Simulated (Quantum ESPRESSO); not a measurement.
# Energy and gap at +3 % biaxial strain: 1T-GeI2, 1 layer

How the rows were computed: Quantum ESPRESSO 7.5 driven by ASE, PBE, GBRV ultrasoft, ESM (bc1); atomic heights clamped; cell area 16.095 Å² at zero strain.

| strain (%) | energy (meV a cell) | gap on the mesh (eV) |
| --- | --- | --- |
| −3 | 36.94 | 2.130 |
| −1.5 | 7.36 | 2.127 |
| 0 | 0.00 | 2.121 |
| +1.5 | 12.29 | 2.109 |

**Question.** What are energy and gap at +3 %, and how stiff is the sheet?

**Worked estimate.** About zero, E'' = (7.36 + 12.29 − 2 × 0.00)/1.5² = 8.73 meV per %² and E' = (12.29 − 7.36)/3 = 1.64 meV per %. With E = A K ε², where K = (C11 + C22)/2 + C12 (C11 + C12 for a hexagonal sheet), K = 8.73 × 10/(2 × 16.095) × 16.02 = 43 N/m. The parabola gives E(+3 %) = 0.00 + 3 × (1.64) + 4.5 × 8.73 = 44.2 meV. Continuing the last slope, the gap is 2 × 2.109 − 2.121 = 2.097 eV.

What the calculation gave: E = 42.2 meV and the gap 2.091 eV. The parabola misses by +2.0 meV, too high, since bonds soften under tension. The gap's line misses by +0.006 eV.

**Limits.** Clamped heights stiffen sheets with several planes. Semilocal gap, no spin-orbit coupling.

Measured cost: 3.3 min on 4 MPI ranks of Arm Neoverse V2, shared host (Quantum ESPRESSO, whole script of 5 runs, PBE, GeI2, k-mesh 12×12×1, cutoff 40 Ry).
